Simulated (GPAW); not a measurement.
Computed results, one entry a study.

### Screening of a field by Zr2CO2 MXene monolayer

The cell holds 5 atoms: 2 O, 2 Zr and 1 C. Cell: a = 3.282 Å, b = 3.282 Å, c = 20.642 Å, α = 90.0°, β = 90.0°, γ = 120.0°. Vacuum lies along c.

```yaml
method: GPAW, PAW setups; slab in vacuum (and 2 further levels or steps)
program: GPAW 26.7.0
settings_of_one_run: mode pw, cutoff 500 eV, PBE, k mesh (12, 12), fermi-dirac smearing, smearing width 0.05 eV, nbands 160, dipole on, probe 5.8 Å, vac 8 Å
cost: 9 runs, 19 min in all on 1 thread of AMD EPYC 9R14 (Zen 4), shared host (the runs of this entry)
notes: The layer’s cell and atoms come from the relaxation; spin-orbit coupling and temperature are left out.
work_function_upper_and_lower_face_fermi_level_placed_in_the_gap_by_the_smearing: 4.881 and 4.890 eV
ionisation_energy_from_the_upper_face_highest_filled_level_on_the_mesh: 5.32 eV
electron_affinity_from_the_upper_face_lowest_empty_kohn_sham_level_on_the_mesh: 4.39 eV
dipole_along_the_normal: 4.4e-4 e Å
induced_dipole_per_field: 0.288 e Å per V/Å
out_of_plane_polarisability_per_area_alpha_eps_0_a: 5.59 Å
```

The field induces 0.288 e Å per V/Å, a polarisable thickness α/(ε0 A) of 5.59 Å beside 4.64 Å between the outermost nuclei. A perfect conductor would give the distance between its two image planes; a dielectric of thickness t gives t(1 - 1/ε). The levels nearest the Fermi level on the mesh lie 0.924 eV apart, so the slab is gapped there: the smearing puts the Fermi level inside the gap, and from either face the ionisation energy is the work function plus 0.44 eV. Both are Kohn-Sham levels on the mesh, and semilocal gaps are too small, so the affinity tends to come out too large and the ionisation energy too small.

[Logs are printed without paths, hosts, clocks, repeated set-up lines and the standing remarks that a program may print on its own settings, such as how far it seeks lower states.]

[Hosts, paths, dates, database ids (printed as entryN), source tags and the programs' standing remarks are cut or masked in the printed files.]
